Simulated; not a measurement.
# Simulated STM of Cr(100)-(3x1) missing row, part 2 of 3

Aim: Tersoff-Hamann images and vacuum spectra of Cr(100)-(3x1) missing row.

Plane-wave DFT, PBE-D3(BJ), built-in PAW (the session's first sound run).

So far, work function, upper face (eV): step 2 (relaxing the slab) 3.74.

## Step 3: Band densities for the images

This step: plane-wave DFT, PBE-D3(BJ), built-in PAW; Tersoff-Hamann images.

In the Tersoff-Hamann model the current follows the density of the states between the Fermi level and the bias, at the tip's place. That density is a faint tail, so the mesh is dense, empty bands are added and converged tightly, and narrow windows give the spectrum.

Contents of input.yaml:

```yaml
crystal:
  lattice:
    - [8.64, 0.0, 0.0]
    - [0.0, 2.88, 0.0]
    - [0.0, 0.0, 22.76]
  atoms:
    - { symbol: Cr, position: [1.7e-09, 0.0, 0.3734622144], spin: 2.0 }
    - { symbol: Cr, position: [0.3333333317, 0.0, 0.3734622144], spin: 2.0 }
    - { symbol: Cr, position: [0.6666666667, 0.0, 0.3734622144], spin: 2.0 }
    - { symbol: Cr, position: [0.1666666667, 0.5, 0.4367311072], spin: -2.0 }
    - { symbol: Cr, position: [0.5000000017, 0.5, 0.4367311072], spin: -2.0 }
    - { symbol: Cr, position: [0.8333333317, 0.5, 0.4367311072], spin: -2.0 }
    - { symbol: Cr, position: [-0.0006635385, 0.0, 0.4996582413], spin: 2.0 }
    - { symbol: Cr, position: [0.3339968718, 0.0, 0.4996582413], spin: 2.0 }
    - { symbol: Cr, position: [0.6666666667, 0.0, 0.5005789001], spin: 2.0 }
    - { symbol: Cr, position: [0.1666666667, 0.5, 0.5641394203], spin: -2.0 }
    - { symbol: Cr, position: [0.5014275093, 0.5, 0.5627218805], spin: -2.0 }
    - { symbol: Cr, position: [0.831905824, 0.5, 0.5627218805], spin: -2.0 }
    - { symbol: Cr, position: [-0.0098571816, 0.0, 0.6221863528], spin: 2.0 }
    - { symbol: Cr, position: [0.3431905149, 0.0, 0.6221863528], spin: 2.0 }
magnetization:
  spin_polarized: true
kpoints:
  mp_grid: { grid: [8, 20, 1] }
hamiltonian:
  xc: pbe
  dispersion: d3bj
scf:
  occupations: { method: fermi_dirac, width: 0.05 }
  convergence: { dr2_threshold: 1.0e-09 }
  n_extra_bands: 28
efield:
  axis: 3
  dipole_correction: true
  ramp_position: 0.97
  ramp_width: 0.06
output:
  band_densities:
    - { e_range: [-0.2, 0] }
    - { e_range: [-0.7, 0] }
    - { e_range: [-1.5, 0] }
    - { e_range: [0, 0.2] }
    - { e_range: [0, 0.7] }
    - { e_range: [0, 1.5] }
    - { e_range: [-2.0, -1.8] }
    - { e_range: [-1.8, -1.6] }
    - { e_range: [-1.6, -1.4] }
    - { e_range: [-1.4, -1.2] }
    - { e_range: [-1.2, -1.0] }
    - { e_range: [-1.0, -0.8] }
    - { e_range: [-0.8, -0.6] }
    - { e_range: [-0.6, -0.4] }
    - { e_range: [-0.4, -0.2] }
    - { e_range: [0.2, 0.4] }
    - { e_range: [0.4, 0.6] }
    - { e_range: [0.6, 0.8] }
    - { e_range: [0.8, 1.0] }
    - { e_range: [1.0, 1.2] }
    - { e_range: [1.2, 1.4] }
    - { e_range: [1.4, 1.6] }
    - { e_range: [1.6, 1.8] }
    - { e_range: [1.8, 2.0] }
  band_residual_tolerance: 0.0001
  dos: { projected: true, e_range: [-5, 4] }
  write_potential: true
  write_density: true
  volumetric_format: npy
```

Command:

```bash
> dft run input.yaml --threads 4 --pin off --max-ram 12288MiB --backend cpu --events-out ev --progress --plain --runs-dir out
```

Numbers of over 12 decimals in the logs are rounded to 6 here.

Log:

```text
Warning: the band count 126 (scf.n_extra_bands) hosts the net moment |M| = 4.0000 μB (N_el = 196) but caps the reachable moment at 2·n_bands − N_el = 56.0000 μB, below the 135 bands that the automatic rule leaves for it — a moment growing past the seed, or the majority channel's smearing tail, pins there with fewer empty majority states than that count leaves; raise or omit scf.n_extra_bands unless the cap is intended
[...]
Crystal: 14 atoms, lattice volume = 566.342 Å³
Basis set: ecut = 420 eV, 11053 PW (Γ)
Bands: 126, of which v1, the nominal top of the filled ones, is band 98 counted from 1 (97 counted from 0)
Symmetry: 4 space group operations
k-points: 55 of 160
[...]
Starting moments: Σ|m| = 28 μB on 14 of 14 sites
[...]
SCF iter   1: F=—  HF=-47311.823097 eV  |F-HF|=—  |Δ(HF+E_count)|=         —  Δρ=6.88e-2 (↑6.61e-2 ↓6.88e-2)  dr2=9.93e1  dr2_m=6.70e0  M=5.027 μB ∫|m|=16.018 μB  β_m=1.00  ethr=3.10e-3  p=0.000 e·Å  D=3.44e-6 V/Å  ΔV_dip=-0.00 eV  dr2_dipole=1.39e-2  V_vac-E_F(+/−)=6.25/6.25 eV  ⟨swp⟩=9.6  Hψ=69188  notcnv=0
[...]
SCF iter  19: F=-47283.049115 eV  HF=-47283.049115 eV  |F-HF|=2.02e-9  |Δ(HF+E_count)|=   2.38e-9  Δρ=1.27e-7 (↑8.93e-8 ↓1.27e-7)  dr2=2.97e-10  dr2_m=1.04e-11  M=8.275 μB ∫|m|=30.861 μB  ethr=1.00e-12  p=-0.006 e·Å  D=-1.84e-3 V/Å  ΔV_dip=0.04 eV  dr2_dipole=4.62e-12  V_vac-E_F(+/−)=3.73/3.69 eV  ⟨swp⟩=15.4  Hψ=53552  notcnv=0
[...]
SCF 1 converged in 19 iterations: F = -47283.049115 eV  dr2 = 2.97e-10
[...]
NSCF: frozen V_eff on 55 k-points
efield: sawtooth ramp at fractional position 0.9700 (kept from the solve that this one continues, or follows in the run), width 0.0600; the density the first Hamiltonian is built on has a dipole p = -0.006 e·Å; the dipole correction subtracts the counter field D = -1.84e-3 V/Å, which shifts the + side's vacuum level by +0.04 eV against the − side's; the planar-averaged density in the ramp window peaks in size at 8.9e-6 e/Å³
SCF converged after 19 iterations
Magnetization: 8.2749 μB (102.1375 up, 93.8625 down)
Absolute magnetization: 30.8605 μB (∫|ρ↑−ρ↓|, with the PAW one-centre terms)
[...]
Per-site moments (μB) at R_I (Å): [(2.628654, 1.028838), (2.628654, 1.028838), (2.668624, 1.028838), (-1.596114, 1.028359), (-1.619397, 1.025623), (-1.619397, 1.025623), (1.336871, 1.025623), (1.336871, 1.025623), (1.533776, 1.019825), (-1.622868, 1.022564), (-1.867081, 0.991243), (-1.867081, 0.991243), (2.440743, 0.991243), (2.440743, 0.991243)]
Free energy (F): -47283.049115 eV
[...]
Internal energy: -47282.974166 eV  (E = F + TS)
E sigma→0 (E₀):  -47283.011640 eV
Entropy (-TS):   -0.074949 eV (-5.354 meV/atom)
Fermi energy:    3.039702 eV
Dipole field:    D = -0.001841 V/Å  (p = -0.005761 e·Å, saw-weighted, corrected)
Work function:   Φ+ = 3.7272 eV   Φ− = 3.6853 eV
[...]
--- Band table (eV; the first three rows and the last of 110) ---
  k-point 0 ↑: bands = [... 94 lower, 2.1830, 2.1892, 2.3490, 2.4166, 2.5021, 2.5598, 2.6197, 2.7049, ... 24 higher]
  k-point 1 ↑: bands = [... 94 lower, 2.1696, 2.2652, 2.3491, 2.3672, 2.4640, 2.5759, 2.6548, 2.6944, ... 24 higher]
  k-point 2 ↑: bands = [... 94 lower, 2.1497, 2.2994, 2.3564, 2.3836, 2.4374, 2.5418, 2.5654, 2.6561, ... 24 higher]
  k-point 54 ↓: bands = [... 94 lower, 3.5287, 3.5463, 3.6373, 3.9594, 3.9881, 4.0444, 4.0598, 4.0839, ... 24 higher]
--- Band densities, each state counted as filled ---
  window                                       electrons  max residual (eV)  cut levels
  e_range: [-0.2, 0]                 0.906250 + 0.431250             3.2e-6           0
  e_range: [-0.7, 0]                 5.512500 + 3.925000             3.2e-6           0
  e_range: [-1.5, 0]               16.712500 + 12.975000             3.2e-6           0
  e_range: [0, 0.2]                  1.212500 + 0.962500             6.6e-6           0
  e_range: [0, 0.7]                  5.025000 + 3.243750             4.3e-5           0
  e_range: [0, 1.5]                16.225000 + 17.243750             4.6e-6           0
  e_range: [-2, -1.8]                3.393750 + 2.375000             1.8e-6           0
  e_range: [-1.8, -1.6]              2.637500 + 2.081250             1.5e-6           0
  e_range: [-1.6, -1.4]              2.850000 + 1.893750             1.8e-6           0
  e_range: [-1.4, -1.2]              2.443750 + 2.343750             1.6e-6           0
  e_range: [-1.2, -1]                2.925000 + 2.537500             2.2e-6           0
  e_range: [-1, -0.8]                3.306250 + 2.187500             2.6e-6           0
  e_range: [-0.8, -0.6]              2.212500 + 1.887500             2.6e-6           0
  e_range: [-0.6, -0.4]              1.681250 + 1.831250             2.6e-6           0
  e_range: [-0.4, -0.2]              1.750000 + 0.787500             2.6e-6           0
  e_range: [0.2, 0.4]                1.656250 + 0.706250             1.1e-5           0
  e_range: [0.4, 0.6]                1.500000 + 0.956250             4.3e-5           0
  e_range: [0.6, 0.8]                1.487500 + 1.425000             4.4e-5           0
  e_range: [0.8, 1]                  1.768750 + 2.262500             4.8e-5           0
  e_range: [1, 1.2]                  3.087500 + 4.625000             4.8e-5           0
  e_range: [1.2, 1.4]                3.700000 + 4.618750             4.5e-6           0
  e_range: [1.4, 1.6]                3.168750 + 3.531250             4.6e-6           0
  e_range: [1.6, 1.8]                2.900000 + 3.300000             4.3e-6           0
  e_range: [1.8, 2]                  1.556250 + 2.706250             3.4e-6           0
```

Wall time 18 min (4 threads of Arm Neoverse V1, shared host); peak memory 7.4 GiB.

Numbers from this step:

- energy at zero smearing: -47283.0116 eV
- total moment: 8.275 μB
- work function, upper face: 3.727 eV
- work function, lower face: 3.685 eV
- dipole along the normal: -0.005761 e·Å
- decay constant at -0.2 V: 0.9690 Å⁻¹
- decay constant at -0.7 V: 0.9861 Å⁻¹
- decay constant at -1.5 V: 1.018 Å⁻¹
- decay constant at +0.2 V: 1.019 Å⁻¹
- decay constant at +0.7 V: 1.010 Å⁻¹
- decay constant at +1.5 V: 0.9143 Å⁻¹
- step between the vacuum levels: 0.04190 eV

Tip height over the top atom over a1 and a2. Constant current at the density 1.854e-04 e/Å^3, sample bias +0.2 V.

Ten even steps from '0' (2.20 Å) to '9' (3.20 Å):
```
999888889999998753200023578999
999888889999998753200023578999
999888889999998754200024578999
999888889999998754200024578999
999888889999998754200024578999
999887889999988754200024578899
999887889999988754200024578899
998877788999988754210124578899
998877788999988754210124578899
998877788999988754210124578899
998877788999988754210124578899
998877788999988754210124578899
999887889999988754200024578899
999887889999988754200024578899
999888889999998754200024578999
999888889999998754200024578999
999888889999998754200024578999
999888889999998753200023578999
999888889999998753200023578999
999888889999998753200023578999
```
Columns: a1 from 0 to 0.967; rows upwards: a2 from 0 to 0.95.

Tip height over the top atom over a1 and a2. Constant current at the density 1.420e-05 e/Å^3, sample bias +0.7 V, tip polarisation 0.4 along the up spin.

Ten even steps from '0' (4.68 Å) to '9' (5.11 Å):
```
999988899999987653100013567899
999988899999987653100013567899
999988899999987653100013567899
999888889999987653100013567899
999888889999987653100013567899
999888889999987643100013467899
999888889999987643100013467899
999888889999987643100013467899
999888889999987643100013467899
999888889999987643100013467899
999888889999987643100013467899
999888889999987643100013467899
999888889999987643100013467899
999888889999987643100013467899
999888889999987653100013567899
999888889999987653100013567899
999988899999987653100013567899
999988899999987653100013567899
999988899999987653100013567899
999988899999987653100013567899
```
Columns: a1 from 0 to 0.967; rows upwards: a2 from 0 to 0.95.

Tip height over the top atom over a1 and a2. Constant current at the density 1.622e-04 e/Å^3, sample bias -0.2 V.

Values in Å, 12 rows by 16 columns, each cell a mean:
```
3.25 3.28 3.28 3.28 3.28 3.24 3.14 2.94 2.61 2.16 1.79 1.83 2.23 2.66 2.97 3.15
3.24 3.27 3.28 3.28 3.27 3.23 3.13 2.94 2.61 2.17 1.82 1.85 2.24 2.66 2.96 3.15
3.24 3.27 3.27 3.27 3.26 3.23 3.12 2.93 2.60 2.18 1.85 1.88 2.25 2.65 2.95 3.14
3.23 3.26 3.26 3.26 3.26 3.22 3.11 2.92 2.60 2.20 1.89 1.92 2.26 2.65 2.95 3.13
3.22 3.25 3.26 3.26 3.25 3.21 3.11 2.92 2.60 2.21 1.91 1.94 2.27 2.65 2.94 3.12
3.22 3.25 3.25 3.25 3.25 3.21 3.10 2.91 2.60 2.21 1.92 1.95 2.27 2.65 2.94 3.12
3.22 3.25 3.25 3.25 3.25 3.21 3.11 2.91 2.60 2.21 1.91 1.94 2.27 2.65 2.94 3.12
3.23 3.26 3.26 3.26 3.25 3.21 3.11 2.92 2.60 2.20 1.90 1.93 2.26 2.65 2.94 3.13
3.23 3.26 3.27 3.27 3.26 3.22 3.12 2.93 2.60 2.19 1.87 1.90 2.25 2.65 2.95 3.14
3.24 3.27 3.27 3.27 3.27 3.23 3.13 2.93 2.61 2.18 1.83 1.86 2.24 2.66 2.96 3.15
3.25 3.28 3.28 3.28 3.27 3.24 3.14 2.94 2.61 2.16 1.80 1.84 2.23 2.66 2.96 3.15
3.25 3.28 3.28 3.28 3.28 3.24 3.14 2.94 2.61 2.16 1.78 1.82 2.23 2.66 2.97 3.15
```
Columns: a1 from 0 to 0.967; rows upwards: a2 from 0 to 0.95.

Tip height over the top atom over a1 and a2. Constant current at the density 4.559e-06 e/Å^3, sample bias -0.2 V, tip polarisation 0.4 along the up spin.

Values in Å, 12 rows by 16 columns, each cell a mean:
```
5.18 5.24 5.27 5.26 5.23 5.17 5.06 4.91 4.69 4.44 4.24 4.26 4.48 4.73 4.93 5.07
5.18 5.24 5.27 5.26 5.23 5.17 5.06 4.91 4.69 4.44 4.24 4.26 4.48 4.73 4.93 5.08
5.18 5.24 5.27 5.26 5.23 5.17 5.06 4.91 4.69 4.44 4.24 4.26 4.48 4.73 4.93 5.08
5.18 5.24 5.26 5.26 5.23 5.16 5.06 4.91 4.69 4.44 4.24 4.26 4.48 4.72 4.93 5.07
5.18 5.24 5.26 5.26 5.23 5.16 5.06 4.91 4.69 4.44 4.24 4.26 4.48 4.72 4.93 5.07
5.18 5.24 5.26 5.26 5.23 5.16 5.06 4.91 4.69 4.44 4.24 4.26 4.48 4.72 4.93 5.07
5.18 5.24 5.26 5.26 5.23 5.16 5.06 4.91 4.69 4.44 4.24 4.26 4.48 4.72 4.93 5.07
5.18 5.24 5.26 5.26 5.23 5.16 5.06 4.91 4.69 4.44 4.24 4.26 4.48 4.72 4.93 5.07
5.18 5.24 5.27 5.26 5.23 5.17 5.06 4.91 4.69 4.44 4.24 4.26 4.48 4.73 4.93 5.07
5.18 5.24 5.27 5.26 5.23 5.17 5.06 4.91 4.69 4.44 4.24 4.26 4.48 4.73 4.93 5.08
5.18 5.24 5.27 5.26 5.23 5.17 5.06 4.91 4.69 4.44 4.24 4.26 4.48 4.73 4.93 5.08
5.18 5.24 5.27 5.26 5.23 5.17 5.06 4.91 4.69 4.44 4.24 4.26 4.48 4.73 4.93 5.07
```
Columns: a1 from 0 to 0.967; rows upwards: a2 from 0 to 0.95.

Density over a1 and a2. Constant height 5 Å over the top atom, sample bias +0.2 V.

Ten even steps from '_' (2.04 × 1e-6 e/Å³) to '@' (3.79 × 1e-6 e/Å³):
```
@@@@%%%%######%%%%@@@@@@@@%%##++--::..______..::--++##%%@@@@
@@@@%%%%######%%%%@@@@@@@@%%##++--::..______..::--++##%%@@@@
@@@@%%%%######%%%%@@@@@@@@%%##++--::..______..::--++##%%@@@@
@@@@%%##########%%@@@@@@@@%%##++--::..______..::--++##%%@@@@
@@@@%%##########%%@@@@@@@@%%##++--::..______..::--++##%%@@@@
@@@@%%##########%%@@@@@@@@%%##++--::..______..::--++##%%@@@@
@@@@%%##########%%@@@@@@@@%%##++--::..______..::--++##%%@@@@
@@@@%%##########%%@@@@@@@@%%##++--::..______..::--++##%%@@@@
@@@@%%####**####%%@@@@@@@@%%##++--::..______..::--++##%%@@@@
@@@@%%####**####%%@@@@@@@@%%##++--::..______..::--++##%%@@@@
@@@@%%####**####%%@@@@@@@@%%##++--::..______..::--++##%%@@@@
@@@@%%##########%%@@@@@@@@%%##++--::..______..::--++##%%@@@@
@@@@%%##########%%@@@@@@@@%%##++--::..______..::--++##%%@@@@
@@@@%%##########%%@@@@@@@@%%##++--::..______..::--++##%%@@@@
@@@@%%##########%%@@@@@@@@%%##++--::..______..::--++##%%@@@@
@@@@%%##########%%@@@@@@@@%%##++--::..______..::--++##%%@@@@
@@@@%%%%######%%%%@@@@@@@@%%##++--::..______..::--++##%%@@@@
@@@@%%%%######%%%%@@@@@@@@%%##++--::..______..::--++##%%@@@@
@@@@%%%%######%%%%@@@@@@@@%%##++--::..______..::--++##%%@@@@
@@@@%%%%######%%%%@@@@@@@@%%##++--::..______..::--++##%%@@@@
```
Columns: a1 from 0 to 0.967; rows upwards: a2 from 0 to 0.95.

The local density of states 4 A over the top atom by energy, zero at the Fermi level; values in e/(Å³ eV):

```csv
energy (eV),mean over the cell,over Cr (atom 13)
-1.90,6.2e-6,8.6e-6
-1.70,1.1e-5,1.2e-5
-1.50,2.0e-5,2.5e-5
-1.30,1.8e-5,2.0e-5
-1.10,1.9e-5,2.4e-5
-0.90,1.9e-5,2.4e-5
-0.70,4.0e-5,5.0e-5
-0.50,4.5e-5,5.5e-5
-0.30,1.3e-4,1.8e-4
-0.10,1.2e-4,1.8e-4
0.10,1.2e-4,1.7e-4
0.30,1.4e-4,1.9e-4
0.50,1.2e-4,1.7e-4
0.70,2.1e-4,3.1e-4
0.90,3.2e-4,4.6e-4
1.10,2.0e-4,2.7e-4
1.30,2.3e-4,3.2e-4
1.50,4.0e-4,4.8e-4
```

Table of spin polarisation of the vacuum states at 4 A by energy, zero at the Fermi level:

```csv
energy (eV),mean over the cell,over Cr (atom 13)
-1.90,0.692,0.798
-1.70,0.378,0.712
-1.50,0.864,0.909
-1.30,0.844,0.856
-1.10,0.462,0.462
-0.90,0.459,0.470
-0.70,0.504,0.596
-0.50,0.182,0.212
-0.30,0.842,0.893
-0.10,0.863,0.913
0.10,0.785,0.823
0.30,0.800,0.831
0.50,0.348,0.380
0.70,-0.337,-0.278
0.90,-0.645,-0.646
1.10,-0.703,-0.725
1.30,-0.724,-0.755
1.50,-0.806,-0.821
```

States from 0 to 1.5 eV. The planar mean of the window's density by height over the top atom:

```csv
height over the top atom (Å),planar mean of the window's density (e/Å³)
1.50,0.0220
1.75,0.0151
2.00,0.0101
2.25,0.00666
2.50,0.00434
2.75,0.00281
3.00,0.00181
3.25,0.00116
3.50,7.4e-4
3.75,4.7e-4
4.00,3.0e-4
4.25,1.9e-4
4.50,1.2e-4
4.75,7.4e-5
5.00,4.7e-5
5.25,2.9e-5
5.50,1.8e-5
5.75,1.2e-5
6.00,7.3e-6
6.25,4.6e-6
6.50,2.9e-6
6.75,1.9e-6
7.00,1.2e-6
```

Projected DOS per atom over height of the atomic layer and energy from the Fermi level. Layers: Cr3 Cr3 Cr3 Cr3 Cr2 from below.

Ten even steps from '_' (0.11 states/eV) to '@' (3.68 states/eV), each cell a mean:
```
==********
**%%@@##**
========--
--....::::
::......::
::__....::
::__....--
--::::--++
**==--====
**==--==++
==----==**
======++==
====++++==
--==--==--
--==------
::----::::
::----::..
..::--::..
__..::..__
__________
__________
__________
```
Columns: height of the atomic layer (Å) from 8.5 to 14.2; rows upwards: energy from the Fermi level (eV) from -4.97 to 1.68.

Spin density in the ca plane at fractional y = 0.000, with atoms of Cr within 0.2 Å of it.

Values in e/Å³, 12 rows by 16 columns, each cell a mean:
```
0.0 0.0 0.0 0.0 0.1 1.2 0.2 0.1 0.6 0.1 0.4 1.4 0.1 0.0 0.0 0.0
0.0 0.0 0.0 0.0 0.0 0.1 0.0 0.0 0.0 0.0 0.0 0.1 0.0 0.0 0.0 0.0
0.0 0.0 0.0 0.0 0.0 0.2 0.0 0.0 0.1 0.0 0.0 0.0 0.0 0.0 0.0 0.0
0.0 0.0 0.0 0.0 0.1 1.9 0.3 0.1 1.1 0.1 0.0 0.0 0.0 0.0 0.0 0.0
0.0 0.0 0.0 0.0 0.1 1.3 0.2 0.1 0.7 0.1 0.0 0.0 0.0 0.0 0.0 0.0
0.0 0.0 0.0 0.0 0.0 0.1 0.0 0.0 0.0 0.0 0.0 0.0 0.0 0.0 0.0 0.0
0.0 0.0 0.0 0.0 0.0 0.2 0.0 0.0 0.1 0.0 0.1 0.2 0.0 0.0 0.0 0.0
0.0 0.0 0.0 0.0 0.1 1.9 0.3 0.1 1.0 0.1 0.5 1.9 0.1 0.0 0.0 0.0
0.0 0.0 0.0 0.0 0.1 1.2 0.2 0.1 0.6 0.1 0.3 0.9 0.1 0.0 0.0 0.0
0.0 0.0 0.0 0.0 0.0 0.1 0.0 0.0 0.0 0.0 0.0 0.0 0.0 0.0 0.0 0.0
0.0 0.0 0.0 0.0 0.0 0.2 0.0 0.0 0.1 0.0 0.0 0.1 0.0 0.0 0.0 0.0
0.0 0.0 0.0 0.0 0.1 1.9 0.3 0.1 1.0 0.1 0.4 1.5 0.1 0.0 0.0 0.0
```
Columns run along c (16.0 Å, from fractional 0.14 to 0.84 of the cell), rows up along a (8.6 Å). Atoms in or near the plane, at fractional coordinates: Cr at (0.37, 0.00), Cr at (0.37, 0.33), Cr at (0.37, 0.67), Cr at (0.50, 0.00), Cr at (0.50, 0.33), Cr at (0.50, 0.67), Cr at (0.62, 0.99), Cr at (0.62, 0.34).

Band density in the ca plane at fractional y = 0.000, with atoms of Cr within 0.2 Å of it.

Values in units of 1e-2 Å⁻³, 12 rows by 16 columns, each cell a mean:
```
0.0 0.0 0.0 0.1 0.9 4.6 1.0 0.5 2.8 0.5 1.2 4.0 0.8 0.1 0.0 0.0
0.0 0.0 0.0 0.1 0.3 0.6 0.3 0.2 0.3 0.1 0.3 0.3 0.2 0.1 0.0 0.0
0.0 0.0 0.0 0.1 0.3 0.7 0.2 0.2 0.4 0.1 0.1 0.1 0.1 0.0 0.0 0.0
0.0 0.0 0.0 0.1 0.7 6.1 1.1 0.4 3.7 0.4 0.1 0.1 0.0 0.0 0.0 0.0
0.0 0.0 0.0 0.1 0.5 3.8 0.7 0.3 2.4 0.3 0.1 0.1 0.0 0.0 0.0 0.0
0.0 0.0 0.0 0.1 0.3 0.5 0.3 0.1 0.3 0.1 0.2 0.2 0.1 0.0 0.0 0.0
0.0 0.0 0.0 0.1 0.3 0.8 0.3 0.2 0.4 0.1 0.3 0.5 0.3 0.1 0.0 0.0
0.0 0.0 0.0 0.1 1.2 7.5 1.7 0.8 4.6 0.8 2.0 5.9 1.0 0.1 0.0 0.0
0.0 0.0 0.0 0.1 0.9 4.7 1.1 0.6 2.9 0.5 1.0 2.1 0.5 0.1 0.0 0.0
0.0 0.0 0.0 0.1 0.3 0.5 0.3 0.1 0.2 0.1 0.1 0.2 0.2 0.1 0.0 0.0
0.0 0.0 0.0 0.1 0.4 0.8 0.3 0.2 0.4 0.2 0.1 0.3 0.3 0.1 0.0 0.0
0.0 0.0 0.0 0.1 1.2 7.6 1.8 0.9 4.7 0.8 1.8 4.1 0.7 0.1 0.0 0.0
```
Columns run along c (16.0 Å, from fractional 0.14 to 0.84 of the cell), rows up along a (8.6 Å). Atoms in or near the plane, at fractional coordinates: Cr at (0.37, 0.00), Cr at (0.37, 0.33), Cr at (0.37, 0.67), Cr at (0.50, 0.00), Cr at (0.50, 0.33), Cr at (0.50, 0.67), Cr at (0.62, 0.99), Cr at (0.62, 0.34).

[end of part 2 of 3]

[Logs are printed without paths, hosts, clocks, repeated set-up lines and the standing remarks that a program may print on its own settings, such as how far it seeks lower states.]

[Hosts, paths, dates, database ids (printed as entryN), source tags and the programs' standing remarks are cut or masked in the printed files.]
